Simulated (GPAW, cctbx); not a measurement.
# By hand: from a DFT structure factor to an extinction distance in ZnSe

ZnSe, F-43m (no. 216), a = 5.7374 Å, b = 5.7374 Å, c = 5.7374 Å, α = 90.00°, β = 90.00°, γ = 90.00°.

| atom | mult. | x | y | z |
| --- | --- | --- | --- | --- |
| Se1 | 4 | 1/4 | 3/4 | 3/4 |
| Zn1 | 4 | 0 | 0 | 0 |

The structure was built from the zinc-blende structure type, with a starting volume within about 10 % of a database entry's, and then relaxed; it need not be the stable form.

A DFT run (GPAW, PBE, 450 eV, 6×6×6 k-points, Fermi–Dirac width 0.05 eV) gives the static X-ray structure factor of 020 as 12.250 e for the conventional cell; superposed free atoms give 11.624 e. **Problem.** Find the Fourier component V of the crystal potential and the two-beam extinction distance at 200 kV in both cases.

## Step 1: Geometry

The cell volume is Ω = 188.86 Å³ and d(020) = 2.8687 Å, so g = 1/d = 0.3486 Å⁻¹.

## Step 2: The nuclei

Electrons feel nuclei as well as electrons, so the nuclear charges are summed with the same phases.

Phase sums Σ exp(2πi h·x), turned so that the total is real and positive: Se +4.000, Zn -4.000. Then F_Z = 34 × (+4.000) + 30 × (-4.000) = 16.00 e. The electron term has the same sign for this reflection.

## Step 3: Mott–Bethe

Poisson's equation, term by term, gives V = (e/4πε₀)(F_Z − F)/(πΩg²), with e/4πε₀ = 14.3996 V Å.

The prefactor is 14.3996 × 2.8687²/(π × 188.86) = 0.19973 V per electron. Free atoms: (16.00 − 11.624) × 0.19973 = 0.874 V. Crystal: (16.00 − 12.250) × 0.19973 = 0.749 V. F changes by +5.39 % and V by -14.3 %: the same 0.63 e is measured against F_Z − F = 4.4 e in place of F = 11.6 e.

## Step 4: Extinction distance

In the two-beam case ξ = 1/(λU) with U = 2γm₀eV/h², that is ξ = 150.41 V Å²/(γλV).

At 200 kV, λ = 0.02508 Å and γ = 1.3914. Free atoms: ξ = 4932 Å. Crystal: ξ = 5755 Å. The thickness fringes go as sin²(πt/ξ), so the two patterns slip by a quarter of a period when t|1/ξ₁ − 1/ξ₀| = 1/4, at t ≈ 862 nm, thicker than usual samples. Thermal motion, absorption and many-beam coupling, left out here, change a real pattern.

## Step 5: Answer

V(020) is 0.75 V against 0.87 V, and ξ is 5755 against 4932 Å. Limits: static atoms, two beams.

What the underlying runs cost (ZnSe), on shared hosts:

| program | run | level | atoms | k-mesh | cutoff | hardware | wall time |
| --- | --- | --- | --- | --- | --- | --- | --- |
| GPAW | relaxation | PBE | 2 | 4×4×4 | 570 eV | 4 MPI ranks of Arm Neoverse V2 | 6.1 s |
| GPAW | SCF and density | PBE | 2 | 6×6×6 | 450 eV | 4 MPI ranks of Arm Neoverse V2 | 3.8 s |
| cctbx | structure factors | – | – | – | – | 1 thread of Arm Neoverse V2 | 0.27 s |

Each time is that of one step. Some steps read the files of earlier runs, which need not all be listed here.
